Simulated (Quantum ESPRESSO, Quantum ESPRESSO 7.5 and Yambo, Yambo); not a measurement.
# BaBrF (1T monolayer (Janus)): G0W0 with Yambo, start to end

Aim: the G0W0 gap of BaBrF (1T monolayer (Janus)) on PBE, step by step.

Program: Quantum ESPRESSO 7.5 and Yambo 5.3.0. Level of theory: PBE and many-body steps on it, plane waves. Results are calculated unless marked as measured.

Most raw output is cut from this account.

### Step 1. Starting point

The cell holds 3 atoms: 1 Ba, 1 F and 1 Br. Cell: a = 4.446 Å, b = 4.446 Å, c = 16.000 Å, α = 90.0°, β = 90.0°, γ = 120.0°. Vacuum lies along c.

The structure was relaxed with PBE. The runs that relaxed it are not among those shown. Spin-orbit coupling is left out unless a step names it.

### Step 2. Ground state

This step: Quantum ESPRESSO 7.5; DFT, PBE, plane waves, norm-conserving pseudopotentials.

The ground-state density comes first.

pw.in reads:

```
&control
  calculation = 'scf'
  prefix = 'x'
  outdir = 'o'
  pseudo_dir = 'pseudo'
/
&system
  ibrav = 0
  nat = 3
  ntyp = 3
  ecutwfc = 76.0
  nbnd = 22
  force_symmorphic = .true.
/
&electrons
  conv_thr = 1e-10
  electron_maxstep = 80
  mixing_beta = 0.5
/
ATOMIC_SPECIES
  Ba 137.33 Ba.upf
  F 18.998 F.upf
  Br 79.904 Br.upf
CELL_PARAMETERS angstrom
  4.4459468596 0.0000000001 0.0000000000
  -2.2229734299 3.8503029243 0.0000000000
  0.0000000000 0.0000000000 16.0000000000
ATOMIC_POSITIONS crystal
  Ba 0.0000000000 0.0000000000 0.5225558664
  F 0.3333333333 0.6666666667 0.5728697011
  Br 0.6666666667 0.3333333333 0.4045744325
K_POINTS automatic
  9 9 1 0 0 0
```

The run is started by

```bash
$ OMP_NUM_THREADS=1 mpirun -n 4 pw.x -nk 4 -in pw.in > pw.out
```

Run time: 31 s. Hardware: 4 MPI ranks of Arm Neoverse V1, shared host; peak memory 0.88 GiB.

Numbers from this step:

* total energy: -5125.3484 eV
* gap: 4.288 eV
* k of the valence top: 0, 0, 0
* k of the conduction bottom: 0, 0, 0
* least direct gap: 4.288 eV

The gap is direct, at Γ.

### Step 3. Bands along the symmetry lines

The cheap functional maps the bands first; the places of the edges decide which points the dearer methods must see.

pw.in reads:

```
&control
  calculation = 'bands'
  prefix = 'x'
  outdir = 'o'
  pseudo_dir = 'pseudo'
/
&system
  ibrav = 0
  nat = 3
  ntyp = 3
  ecutwfc = 76.0
  nbnd = 23
  force_symmorphic = .true.
/
&electrons
  conv_thr = 1e-9
  electron_maxstep = 80
  diago_full_acc = .true.
  diago_thr_init = 5e-6
/
ATOMIC_SPECIES
  Ba 137.33 Ba.upf
  F 18.998 F.upf
  Br 79.904 Br.upf
CELL_PARAMETERS angstrom
  4.4459468596 0.0000000001 0.0000000000
  -2.2229734299 3.8503029243 0.0000000000
  0.0000000000 0.0000000000 16.0000000000
ATOMIC_POSITIONS crystal
  Ba 0.0000000000 0.0000000000 0.5225558664
  F 0.3333333333 0.6666666667 0.5728697011
  Br 0.6666666667 0.3333333333 0.4045744325
K_POINTS crystal
  25
  0.00000000 0.00000000 0.00000000 1
  0.06250000 0.00000000 0.00000000 1
  0.12500000 0.00000000 0.00000000 1
  0.18750000 0.00000000 0.00000000 1
  0.25000000 0.00000000 0.00000000 1
  0.31250000 0.00000000 0.00000000 1
  0.37500000 0.00000000 0.00000000 1
  0.43750000 0.00000000 0.00000000 1
  0.50000000 0.00000000 0.00000000 1
  0.47916667 0.04166667 0.00000000 1
  0.45833333 0.08333333 0.00000000 1
  0.43750000 0.12500000 0.00000000 1
  0.41666666 0.16666666 0.00000000 1
  0.39583333 0.20833333 0.00000000 1
  0.37500000 0.25000000 0.00000000 1
  0.35416666 0.29166666 0.00000000 1
  0.33333333 0.33333333 0.00000000 1
  0.29166666 0.29166666 0.00000000 1
  0.25000000 0.25000000 0.00000000 1
  0.20833333 0.20833333 0.00000000 1
  0.16666666 0.16666666 0.00000000 1
  0.12500000 0.12500000 0.00000000 1
  0.08333333 0.08333333 0.00000000 1
  0.04166667 0.04166667 0.00000000 1
  0.00000000 0.00000000 0.00000000 1
```

Wall time 31 s (4 MPI ranks); peak memory 0.64 GiB.

Numbers from this step:

```yaml
gap: 4.288 eV
k_of_the_valence_top: 0, 0, 0
k_of_the_conduction_bottom: 0, 0, 0
least_direct_gap: 4.288 eV
```

The gap is 4.288 eV, as in the run before at this level.

The electronic bands at the labelled points (eV, zero at the top of the highest filled band):

| point | band 14 | band 15 | band 16 | band 17 | band 18 | band 19 | band 20 | band 21 |
| --- | --- | --- | --- | --- | --- | --- | --- | --- |
| Γ | -2.39 | -0.54 | 0.00 | 0.00 | 4.29 | 5.79 | 6.22 | 6.28 |
| halfway | -2.30 | -0.52 | -0.29 | -0.10 | 4.86 | 5.55 | 6.49 | 6.79 |
| M | -2.20 | -0.68 | -0.35 | -0.18 | 5.08 | 5.84 | 6.77 | 7.36 |
| halfway | -2.23 | -0.65 | -0.35 | -0.28 | 5.18 | 5.92 | 6.90 | 7.06 |
| K | -2.27 | -0.62 | -0.38 | -0.33 | 5.24 | 6.06 | 6.86 | 7.05 |
| halfway | -2.29 | -0.54 | -0.28 | -0.17 | 4.99 | 5.61 | 6.35 | 6.94 |
| Γ | -2.39 | -0.54 | 0.00 | 0.00 | 4.29 | 5.79 | 6.22 | 6.28 |

### Step 4. Empty states on the mesh, 6×6×1 mesh, 381 bands

The sums over transitions need many empty states on a uniform mesh; this step solves for them.

pw.in reads:

```
&control
  calculation = 'nscf'
  prefix = 'x'
  outdir = 'o'
  pseudo_dir = 'pseudo'
/
&system
  ibrav = 0
  nat = 3
  ntyp = 3
  ecutwfc = 76.0
  nbnd = 381
  force_symmorphic = .true.
/
&electrons
  conv_thr = 1e-9
  electron_maxstep = 80
  diago_full_acc = .true.
  diago_thr_init = 5e-6
/
ATOMIC_SPECIES
  Ba 137.33 Ba.upf
  F 18.998 F.upf
  Br 79.904 Br.upf
CELL_PARAMETERS angstrom
  4.4459468596 0.0000000001 0.0000000000
  -2.2229734299 3.8503029243 0.0000000000
  0.0000000000 0.0000000000 16.0000000000
ATOMIC_POSITIONS crystal
  Ba 0.0000000000 0.0000000000 0.5225558664
  F 0.3333333333 0.6666666667 0.5728697011
  Br 0.6666666667 0.3333333333 0.4045744325
K_POINTS automatic
  6 6 1 0 0 0
```

Elapsed: 4.2 min, on 4 MPI ranks; peak memory 2.9 GiB.

This step gave:

| Item | Value |
| --- | --- |
| gap | 4.288 eV |
| k of the valence top | 0, 0, 0 |
| k of the conduction bottom | 0, 0, 0 |
| least direct gap | 4.288 eV |
| k points computed | 7 |
| lowest point of the top converged band, above the valence top | 71.9131 eV |

On this mesh the gap is 4.288 eV.

### Step 5. Conversion and set-up

This step: Yambo 5.3.0; conversion and set-up on PBE, plane waves, norm-conserving pseudopotentials.

The states are converted to the many-body program's format and the q mesh is built.

The run is started by

```bash
$ (cd o/x.save; p2y > p2y.log; mv SAVE ../..); yambo > setup.log
```

### Step 6. Screening and self-energy, 6×6×1 mesh, 186 bands, screening to 108.8 eV

G0W0 replaces the xc potential by the self-energy, built once from these orbitals. Only a window of levels is corrected, while the sums run over the empty bands that the input names.

This step: G0W0 on PBE, plane waves, norm-conserving pseudopotentials.

gw2.in reads:

```
HF_and_locXC
gw0
dyson
ppa
em1d
rim_cut
rim_w
RandQpts= 3000000
RandGvec= 100 RL
CUTGeo= "slab z"
RandGvecW= 9 RL
EXXRLvcs= 76 Ry
VXCRLvcs= 304 Ry
Chimod= "HARTREE"
% BndsRnXp
 1 | 186 |
%
NGsBlkXp= 8 Ry
% LongDrXp
 1 | 1 | 0 |
%
% GbndRnge
 1 | 186 |
%
DysSolver= "n"
ExtendOut
PPAPntXp= 27.21138 eV
% QPkrange
 1 | 1 | 16 | 19 |
%
```

The run is started by

```bash
$ OMP_NUM_THREADS=1 mpirun -n 4 yambo -F gw2.in -J gw2 -C gw2 > gw2.log
```

This step gave:

- G0W0 gap on the points computed: 8.033 eV
- starting gap on the mesh: 4.288 eV
- k of the valence top: 0, 0, 0
- k of the conduction bottom: 0, 0, 0
- least direct G0W0 gap on the computed points: 8.033 eV
- Z at the valence top: 0.8388
- Z at the conduction bottom: 0.9155

The gap on the mesh goes from 4.29 eV to 8.03 eV, a correction of +3.74 eV.

Limits: finite bands, cutoff and mesh; no spin-orbit coupling. v1 is the top filled band, c1 the lowest empty one. Levels before and after the correction, in eV, zero at the valence-band top of each column:

|  | conduction bottom | valence top |
| --- | --- | --- |
| Kohn-Sham | 4.29 | 0.00 |
| G0W0 | 8.03 | 0.00 |

|  | level | energy (eV) |
| --- | --- | --- |
| Kohn-Sham | Γ v2-v1 | 0.000 |
| Kohn-Sham | Γ c1 | 4.288 |
| Kohn-Sham | Γ c2 | 5.788 |
| G0W0 | Γ v2-v1 | 0.000 |
| G0W0 | Γ c1 | 8.033 |
| G0W0 | Γ c2 | 10.110 |

### Step 7. Where the time went

Times are wall times on the hardware named with each run, good to a factor of about two.

| step | time | memory (GiB) |
| --- | --- | --- |
| ground state | 31 s | 0.88 |
| bands along the symmetry lines | 31 s | 0.64 |
| empty states on the mesh | 4.2 min | 2.9 |

### Step 8. Outcome

```
PBE gap              : 4.29 eV, direct
G0W0 gap on the mesh : 8.03 eV
GW settings          : 6×6×1 mesh, 186 bands, screening to 108.8 eV, Godby-Needs plasmon pole
known limits         : not at the basis limit; no spin-orbit coupling
```

In words: G0W0 moves the gap on the mesh from 4.29 eV to 8.03 eV (+3.74 eV), with Z of 0.84 and 0.92 at the edges. Only 1 of the mesh's irreducible points was corrected, so a valley elsewhere could overtake. The dearest step here is «screening and self-energy». Bands and cutoff are finite, so the gap is not at the basis limit. The miss can reach some tenths of an eV and take either sign; the mesh is an error of its own. In the G0W0 run levels were corrected at 1 k point alone, so a gap called «on the mesh» is the least over those, and an edge elsewhere would be missed. The many-body steps are scalar-relativistic: spin-orbit coupling is not in them.

[Paths, hosts, dates, memory and timing lines, banners, echoed tables and standing remarks are left out of the program output.]

[Logs are printed without paths, hosts, clocks, repeated set-up lines and the standing remarks that a program may print on its own settings, such as how far it seeks lower states.]

[Runs of the session that timed out or met a known fault of the program may be left out.]

[Hosts, paths, dates, database ids (printed as entryN), source tags and the programs' standing remarks are cut or masked in the printed files.]
